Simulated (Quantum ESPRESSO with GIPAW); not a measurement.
# Solid-state NMR of C4H8Br4Si by GIPAW

Wanted: NMR shieldings for each site of C4H8Br4Si.

Calculated with Quantum ESPRESSO with GIPAW 8.0dev (patched build); DFT, PBEsol, plane-wave PAW (pslibrary 1.0.0 recipes), scalar-relativistic, GIPAW; a patched development version of the program.

### Step 1. The starting structure

Symmetry: P-42_1c, No. 114, tetragonal system. Conventional cell: a = 8.729 Å, b = 8.729 Å, c = 6.862 Å, α = 90.00°, β = 90.00°, γ = 90.00°. Nearest to Br lie 1 C at 1.96 Å. Nearest to Si lie 4 C at 1.88 Å. Nearest to C lie 2 H at 1.10 Å and 1 Si at 1.88 Å and 1 Br at 1.96 Å. Nearest to H lie 1 C at 1.10 Å. H has 1 C at 1.10 Å nearest. Farther neighbours and most contacts between anions are not listed.

The cell is an entry of the Crystallography Open Database; it need not be the form that is stable at ambient conditions.

This structure had its atoms relaxed beforehand (DFT, PBEsol, plane-wave PAW (pslibrary 1.0.0 recipes), Quantum ESPRESSO with GIPAW), starting from the database entry, since shieldings follow bond lengths closely.

### Step 2. Ground state

First the ground state. The response equations take the occupied wavefunctions as exact, so conv_thr is set much tighter than for an energy. No empty states are asked for: the response is solved without them. The mesh has a spacing of 0.36 Å⁻¹ at most. The PAW files were made with ld1.x from the pslibrary 1.0.0 recipes, with GIPAW reconstruction switched on.

File scf.in:

```
&control
  calculation = 'scf'
  prefix = 'x'
  outdir = './tmp/'
  pseudo_dir = './'
/
&system
  ibrav = 0
  nat = 34
  ntyp = 4
  ecutwfc = 65
  ecutrho = 390
  nbnd = 96
/
&electrons
  conv_thr = 1.0d-10
  mixing_beta = 0.7
  electron_maxstep = 100
/
ATOMIC_SPECIES
  Br 79.904 Br.pbesol-dn-kjpaw_psl.1.0.0-gipaw.UPF
  Si 28.085 Si.pbesol-n-kjpaw_psl.1.0.0-gipaw.UPF
  C 12.011 C.pbesol-n-kjpaw_psl.1.0.0-gipaw.UPF
  H 1.008 H.pbesol-kjpaw_psl.1.0.0-gipaw.UPF
CELL_PARAMETERS angstrom
  8.72910000 0.00000000 0.00000000
  0.00000000 8.72910000 0.00000000
  0.00000000 0.00000000 6.86190000
ATOMIC_POSITIONS crystal
  Br 0.05654668 0.73772425 0.69225098
  Br 0.73772425 0.94345332 0.30774902
  Br 0.94345332 0.26227575 0.69225098
  Br 0.26227575 0.05654668 0.30774902
  Br 0.55654668 0.76227575 0.80774902
  Br 0.23772425 0.55654668 0.19225098
  Br 0.44345332 0.23772425 0.80774902
  Br 0.76227575 0.44345332 0.19225098
  Si 0.00000000 0.00000000 0.00000000
  Si 0.50000000 0.50000000 0.50000000
  C 0.14842391 0.90418900 0.84343698
  C 0.90418900 0.85157609 0.15656302
  C 0.85157609 0.09581100 0.84343698
  C 0.09581100 0.14842391 0.15656302
  C 0.64842391 0.59581100 0.65656302
  C 0.40418900 0.64842391 0.34343698
  C 0.35157609 0.40418900 0.65656302
  C 0.59581100 0.35157609 0.34343698
  H 0.23971569 0.85032921 0.93027991
  H 0.85032921 0.76028431 0.06972009
  H 0.76028431 0.14967079 0.93027991
  H 0.14967079 0.23971569 0.06972009
  H 0.73971569 0.64967079 0.56972009
  H 0.35032921 0.73971569 0.43027991
  H 0.26028431 0.35032921 0.56972009
  H 0.64967079 0.26028431 0.43027991
  H 0.19970104 0.98326936 0.73666921
  H 0.98326936 0.80029896 0.26333079
  H 0.80029896 0.01673064 0.73666921
  H 0.01673064 0.19970104 0.26333079
  H 0.69970104 0.51673064 0.76333079
  H 0.48326936 0.69970104 0.23666921
  H 0.30029896 0.48326936 0.76333079
  H 0.51673064 0.30029896 0.23666921
K_POINTS automatic
  2 2 3 0 0 0
```

Run with:

```
mpirun -np 4 pw.x -nk 4 -in scf.in > scf.out
```

The program printed:

```text
[...]
as large as its charge; the limit is 4.5
     Functions over the limit replaced by smooth ones with the moment of the charge, as mend_augmentation asks: 1
     This moves results (see INPUT_PW). Waves and levels in the save fit builds from 8.0dev_s219 on
     using ibrav=0 with symmetry is DISCOURAGED, use correct ibrav instead

     bravais-lattice index     =            0
     lattice parameter (alat)  =      16.4956  a.u.
     unit-cell volume          =    3528.4171 (a.u.)^3
     number of atoms/cell      =           34
     number of atomic types    =            4
     number of electrons       =       192.00
     number of Kohn-Sham states=           96
     kinetic-energy cutoff     =      65.0000  Ry
     charge density cutoff     =     390.0000  Ry
     scf convergence threshold =      1.0E-10
     mixing beta               =       0.7000
     number of iterations used =            8  plain     mixing
     Exchange-correlation= SLA-PW-PSX-PSC
                           (   1   4  10   8   0   0   0)
[...]
Br               17.00    79.90400     Br( 1.00)
     Si                4.00    28.08500     Si( 1.00)
     C                 4.00    12.01100     C ( 1.00)
     H                 1.00     1.00800     H ( 1.00)

      8 Sym. Ops. (no inversion) found ( 4 have fractional translation)
[...]
number of k points=     6
[...]
Dense  grid:   458749 G-vectors     FFT dimensions: ( 108, 108,  90)

     Smooth grid:   249799 G-vectors     FFT dimensions: (  90,  90,  72)

     Check: negative core charge=   -0.000003

     Initial potential from superposition of free atoms

     starting charge     191.9982, renormalised to     192.0000
     Starting wfcs are  128 randomized atomic wfcs

     Self-consistent Calculation

     iteration #  1     ecut=    65.00 Ry     beta= 0.70
     Davidson diagonalization with overlap
     ethr =  1.00E-02,  avg # of iterations =  2.0

     total energy              =   -3833.55682200 Ry
     estimated scf accuracy    <       3.49093252 Ry

     iteration #  2     ecut=    65.00 Ry     beta= 0.70
     Davidson diagonalization with overlap
     ethr =  1.82E-03,  avg # of iterations =  4.5

     total energy              =   -3834.22411615 Ry
     estimated scf accuracy    <       2.57906516 Ry

     iteration #  3     ecut=    65.00 Ry     beta= 0.70
     Davidson diagonalization with overlap
     ethr =  1.34E-03,  avg # of iterations =  4.0

     total energy              =   -3834.77072672 Ry
     estimated scf accuracy    <       0.05594880 Ry

[...]
total energy              =   -3834.79748915 Ry
[...]
iteration # 13     ecut=    65.00 Ry     beta= 0.70
     Davidson diagonalization with overlap
     ethr =  2.02E-12,  avg # of iterations =  2.0

     total energy              =   -3834.79748915 Ry
     estimated scf accuracy    <          1.2E-09 Ry

     iteration # 14     ecut=    65.00 Ry     beta= 0.70
     Davidson diagonalization with overlap
     ethr =  6.35E-13,  avg # of iterations =  4.0

     End of self-consistent calculation
     [one-electron energies left out]

!    total energy              =   -3834.79748915 Ry
     total all-electron energy =    -43459.936233 Ry
     estimated scf accuracy    <          4.0E-11 Ry

     The total energy is the sum of the following terms:
     one-electron contribution =   -2437.92709445 Ry
     hartree contribution      =    1183.92857565 Ry
     xc contribution           =    -300.76069914 Ry
     ewald contribution        =   -1038.94210130 Ry
     one-center paw contrib.   =   -1241.09616991 Ry

     convergence has been achieved in  14 iterations
[...]
JOB DONE.
```

Elapsed: 6.5 min, on 4 MPI ranks of Arm Neoverse V1, shared host; peak memory 3.6 GiB; 26 min of CPU time.

It converged in 14 cycles to an estimated accuracy of 4e-11 Ry, on 6 irreducible k-points.

### Step 3. Shieldings

A uniform field breaks periodicity, so gipaw.x applies it as a wave of small q and takes the limit. It solves for the first-order states, builds the induced current and gets the field at each nucleus by Biot–Savart; the PAW spheres add what the smooth waves miss near the nuclei. pawproj makes the reconstruction use the PAW data sets' own projectors.

File nmr.in:

```
&inputgipaw
  job = 'nmr'
  prefix = 'x'
  tmp_dir = './tmp/'
  restart_mode = 'from_scratch'
  verbosity = 'low'
  q_gipaw = 0.01
  spline_ps = .true.
  conv_threshold = 1.0d-11
  use_nmr_macroscopic_shape = .false.
  pawproj(1) = .true.
  pawproj(2) = .true.
  pawproj(3) = .true.
  pawproj(4) = .true.
/
```

Run with:

```
mpirun -np 4 gipaw.x -in nmr.in > nmr.out
```

The program printed:

```text
[banner, memory and clock lines left out]
[a note of our patched build left out]

     Parallelizing q-star over 1 images

     IMPORTANT: XC functional enforced from input :
     Exchange-correlation= PBESOL
                           (   1   4  10   8   0   0   0)
     Any further DFT definition will be discarded
     Please, verify this is what you really want

     In Br.pbesol-dn-kjpaw_psl.1.0.0-gipaw.UPF the largest augmentation function (projectors 1 and 2, L = 0) is 11.3 times
     as large as its charge; the limit is 4.5
     Functions over the limit replaced by smooth ones with the moment of the charge, as in the saved run: 1

     Check: negative core charge=   -0.000003
[...]
projs nearly linearly dependent: l=0  n1,n2= 1, 2  s=  0.99970544
[...]
alpha_pv=    119.3967 eV

     spline_ps is .false., expect some extrapolation errors

     q-space interpolation up to    78.00 Rydberg

     GIPAW job: nmr
     NMR macroscopic correction: no
[...]
Computing the magnetic susceptibility     isolve=0    ethr=  0.1000E-10
     Starting from scratch
     k-point #    1 of     6      pool #  1    cpu time:       4.7
[...]
End of magnetic susceptibility calculation

     f-sum rule (1st term):
          -130.7528          0.0000          0.0000
             0.0000       -130.7528          0.0000
             0.0000          0.0000       -130.7312

     f-sum rule (2nd term):
            -0.6448          0.0000          0.0000
             0.0000         -0.6448          0.0000
             0.0000          0.0000         -0.6663

     f-sum rule (should be  -131.3914):
          -131.3976          0.0000          0.0000
             0.0000       -131.3976          0.0000
             0.0000          0.0000       -131.3975

[... susceptibilities left out ...]
     Contributions to the NMR chemical shifts: -------------------------------

     Macroscopic shape contribution in ppm:                    0.00
             0.0000          0.0000          0.0000
             0.0000          0.0000          0.0000
             0.0000          0.0000          0.0000

     Core contribution in ppm:

     Atom  1  Br  pos: (  0.056547  0.737724  0.544175)  core sigma:        2720.15
     Atom  2  Br  pos: (  0.737724  0.943453  0.241920)  core sigma:        2720.15
     Atom  3  Br  pos: (  0.943453  0.262276  0.544175)  core sigma:        2720.15
     Atom  4  Br  pos: (  0.262276  0.056547  0.241920)  core sigma:        2720.15
     Atom  5  Br  pos: (  0.556547  0.762276  0.634967)  core sigma:        2720.15
     Atom  6  Br  pos: (  0.237724  0.556547  0.151127)  core sigma:        2720.15
     Atom  7  Br  pos: (  0.443453  0.237724  0.634967)  core sigma:        2720.15
     Atom  8  Br  pos: (  0.762276  0.443453  0.151127)  core sigma:        2720.15
     Atom  9  Si  pos: (  0.000000  0.000000  0.000000)  core sigma:         836.91
     Atom 10  Si  pos: (  0.500000  0.500000  0.393047)  core sigma:         836.91
     Atom 11  C   pos: (  0.148424  0.904189  0.663021)  core sigma:         199.99
     Atom 12  C   pos: (  0.904189  0.851576  0.123073)  core sigma:         199.99
     Atom 13  C   pos: (  0.851576  0.095811  0.663021)  core sigma:         199.99
     Atom 14  C   pos: (  0.095811  0.148424  0.123073)  core sigma:         199.99
     Atom 15  C   pos: (  0.648424  0.595811  0.516121)  core sigma:         199.99
     Atom 16  C   pos: (  0.404189  0.648424  0.269974)  core sigma:         199.99
     Atom 17  C   pos: (  0.351576  0.404189  0.516121)  core sigma:         199.99
     Atom 18  C   pos: (  0.595811  0.351576  0.269974)  core sigma:         199.99
     Atom 19  H   pos: (  0.239716  0.850329  0.731288)  core sigma:           0.00
     Atom 20  H   pos: (  0.850329  0.760284  0.054807)  core sigma:           0.00
     Atom 21  H   pos: (  0.760284  0.149671  0.731288)  core sigma:           0.00
     Atom 22  H   pos: (  0.149671  0.239716  0.054807)  core sigma:           0.00
     Atom 23  H   pos: (  0.739716  0.649671  0.447854)  core sigma:           0.00
     Atom 24  H   pos: (  0.350329  0.739716  0.338241)  core sigma:           0.00
     Atom 25  H   pos: (  0.260284  0.350329  0.447854)  core sigma:           0.00
     Atom 26  H   pos: (  0.649671  0.260284  0.338241)  core sigma:           0.00
     Atom 27  H   pos: (  0.199701  0.983269  0.579092)  core sigma:           0.00
     Atom 28  H   pos: (  0.983269  0.800299  0.207003)  core sigma:           0.00
[...]
Atom 33  H   pos: (  0.300299  0.483269  0.600050)  core sigma:           0.00
     Atom 34  H   pos: (  0.516731  0.300299  0.186044)  core sigma:           0.00

     Bare contribution in ppm:

     Atom  1  Br  pos: (  0.056547  0.737724  0.544175)  bare sigma:          94.52
[...]
Atom  2  Br  pos: (  0.737724  0.943453  0.241920)  bare sigma:          94.52
[...]
Atom  3  Br  pos: (  0.943453  0.262276  0.544175)  bare sigma:          94.52
[...]
Atom  4  Br  pos: (  0.262276  0.056547  0.241920)  bare sigma:          94.52
[...]
Atom  5  Br  pos: (  0.556547  0.762276  0.634967)  bare sigma:          94.52
[...]
Atom 19  H   pos: (  0.239716  0.850329  0.731288)  para_lq sigma:           0.00
[...]
Atom 20  H   pos: (  0.850329  0.760284  0.054807)  para_lq sigma:           0.00
[...]
Atom 21  H   pos: (  0.760284  0.149671  0.731288)  para_lq sigma:           0.00
[...]
Atom 22  H   pos: (  0.149671  0.239716  0.054807)  para_lq sigma:           0.00
[...]
Atom 23  H   pos: (  0.739716  0.649671  0.447854)  para_lq sigma:           0.00
[...]
Atom 24  H   pos: (  0.350329  0.739716  0.338241)  para_lq sigma:           0.00
[...]
Atom 25  H   pos: (  0.260284  0.350329  0.447854)  para_lq sigma:           0.00
[...]
Atom 26  H   pos: (  0.649671  0.260284  0.338241)  para_lq sigma:           0.00
[...]
Atom 27  H   pos: (  0.199701  0.983269  0.579092)  para_lq sigma:           0.00
[...]
Atom 28  H   pos: (  0.983269  0.800299  0.207003)  para_lq sigma:           0.00
[...]
Atom 33  H   pos: (  0.300299  0.483269  0.600050)  para_lq sigma:           0.00
[...]
Atom 34  H   pos: (  0.516731  0.300299  0.186044)  para_lq sigma:           0.00
[...]
Total NMR chemical shifts in ppm: ---------------------------------------
     (adopting the Simpson convention for anisotropy and asymmetry)-----------

     Atom  1  Br  pos: (  0.056547  0.737724  0.544175)  Total sigma:        2357.99
          2126.4700        230.1544        141.9057
           219.8260       2584.1375        258.2723
           146.2265        227.3065       2363.3534

     Br      1    anisotropy:    723.66    eta:    0.3742
[...]
Atom  2  Br  pos: (  0.737724  0.943453  0.241920)  Total sigma:        2357.99
[... its tensor is left out ...]
     Atom  3  Br  pos: (  0.943453  0.262276  0.544175)  Total sigma:        2357.99
[... its tensor is left out ...]
     Atom  4  Br  pos: (  0.262276  0.056547  0.241920)  Total sigma:        2357.99
[... its tensor is left out ...]
     Atom  5  Br  pos: (  0.556547  0.762276  0.634967)  Total sigma:        2357.99
[... its tensor is left out ...]
     Atom  6  Br  pos: (  0.237724  0.556547  0.151127)  Total sigma:        2357.99
[... its tensor is left out ...]
     Atom  7  Br  pos: (  0.443453  0.237724  0.634967)  Total sigma:        2357.99
[... its tensor is left out ...]
     Atom  8  Br  pos: (  0.762276  0.443453  0.151127)  Total sigma:        2357.99
[... its tensor is left out ...]
     Atom  9  Si  pos: (  0.000000  0.000000  0.000000)  Total sigma:         321.98
           311.9925        -11.6472         -0.0000
            11.6472        311.9925         -0.0000
             0.0000          0.0000        341.9649

     Si      9    anisotropy:     29.97    eta:    0.0000
[...]
Atom 10  Si  pos: (  0.500000  0.500000  0.393047)  Total sigma:         321.98
[... its tensor is left out ...]
     Atom 11  C   pos: (  0.148424  0.904189  0.663021)  Total sigma:         138.62
           134.4956         17.6057         11.6944
            18.8103        147.4371         23.5454
            10.3773         20.5315        133.9364

     C      11    anisotropy:     54.39    eta:    0.1848
[...]
Atom 12  C   pos: (  0.904189  0.851576  0.123073)  Total sigma:         138.62
[... its tensor is left out ...]
     Atom 13  C   pos: (  0.851576  0.095811  0.663021)  Total sigma:         138.62
[... its tensor is left out ...]
     Atom 14  C   pos: (  0.095811  0.148424  0.123073)  Total sigma:         138.62
[... its tensor is left out ...]
     Atom 15  C   pos: (  0.648424  0.595811  0.516121)  Total sigma:         138.62
[... its tensor is left out ...]
     Atom 16  C   pos: (  0.404189  0.648424  0.269974)  Total sigma:         138.62
[... its tensor is left out ...]
     Atom 17  C   pos: (  0.351576  0.404189  0.516121)  Total sigma:         138.62
[... its tensor is left out ...]
     Atom 18  C   pos: (  0.595811  0.351576  0.269974)  Total sigma:         138.62
[... its tensor is left out ...]
     Atom 19  H   pos: (  0.239716  0.850329  0.731288)  Total sigma:          18.61
            20.4282         -1.9517          4.4884
            -1.7308         16.8293          1.9899
             4.2876          1.2560         18.5805

     H      19    anisotropy:      8.10    eta:    0.9540
[...]
Atom 20  H   pos: (  0.850329  0.760284  0.054807)  Total sigma:          18.61
[... its tensor is left out ...]
     Atom 21  H   pos: (  0.760284  0.149671  0.731288)  Total sigma:          18.61
[... its tensor is left out ...]
     Atom 22  H   pos: (  0.149671  0.239716  0.054807)  Total sigma:          18.61
[... its tensor is left out ...]
     Atom 23  H   pos: (  0.739716  0.649671  0.447854)  Total sigma:          18.61
[... its tensor is left out ...]
     Atom 24  H   pos: (  0.350329  0.739716  0.338241)  Total sigma:          18.61
[... its tensor is left out ...]
     Atom 25  H   pos: (  0.260284  0.350329  0.447854)  Total sigma:          18.61
[... its tensor is left out ...]
     Atom 26  H   pos: (  0.649671  0.260284  0.338241)  Total sigma:          18.61
[... its tensor is left out ...]
     Atom 27  H   pos: (  0.199701  0.983269  0.579092)  Total sigma:          18.33
            16.2887          5.5340         -1.8469
             5.2113         21.3172         -1.6126
            -2.3725         -1.2158         17.3729

     H      27    anisotropy:     10.63    eta:    0.6077
[...]
Atom 28  H   pos: (  0.983269  0.800299  0.207003)  Total sigma:          18.33
[... its tensor is left out ...]
     Atom 29  H   pos: (  0.800299  0.016731  0.579092)  Total sigma:          18.33
[... its tensor is left out ...]
     Atom 30  H   pos: (  0.016731  0.199701  0.207003)  Total sigma:          18.33
[... its tensor is left out ...]
     Atom 31  H   pos: (  0.699701  0.516731  0.600050)  Total sigma:          18.33
[... its tensor is left out ...]
     Atom 32  H   pos: (  0.483269  0.699701  0.186044)  Total sigma:          18.33
[... its tensor is left out ...]
     Atom 33  H   pos: (  0.300299  0.483269  0.600050)  Total sigma:          18.33
[... its tensor is left out ...]
     Atom 34  H   pos: (  0.516731  0.300299  0.186044)  Total sigma:          18.33
[... its tensor is left out ...]
```

It took 1.5 h on 4 MPI ranks; peak memory 2.7 GiB; 6.2 h of CPU time.

(Part 1 of 2 ends here.)

[Banner, clock, file and message-heading lines were taken out of the pw.x and gipaw.x logs.]

[Logs are printed without paths, hosts, clocks, repeated set-up lines and the standing remarks that a program may print on its own settings, such as how far it seeks lower states.]

[Hosts, paths, dates, database ids (printed as entryN), source tags and the programs' standing remarks are cut or masked in the printed files.]

[Where no reference line passes its bar on scatter, no shift is given, so a measured shift of this compound may stand uncompared.]
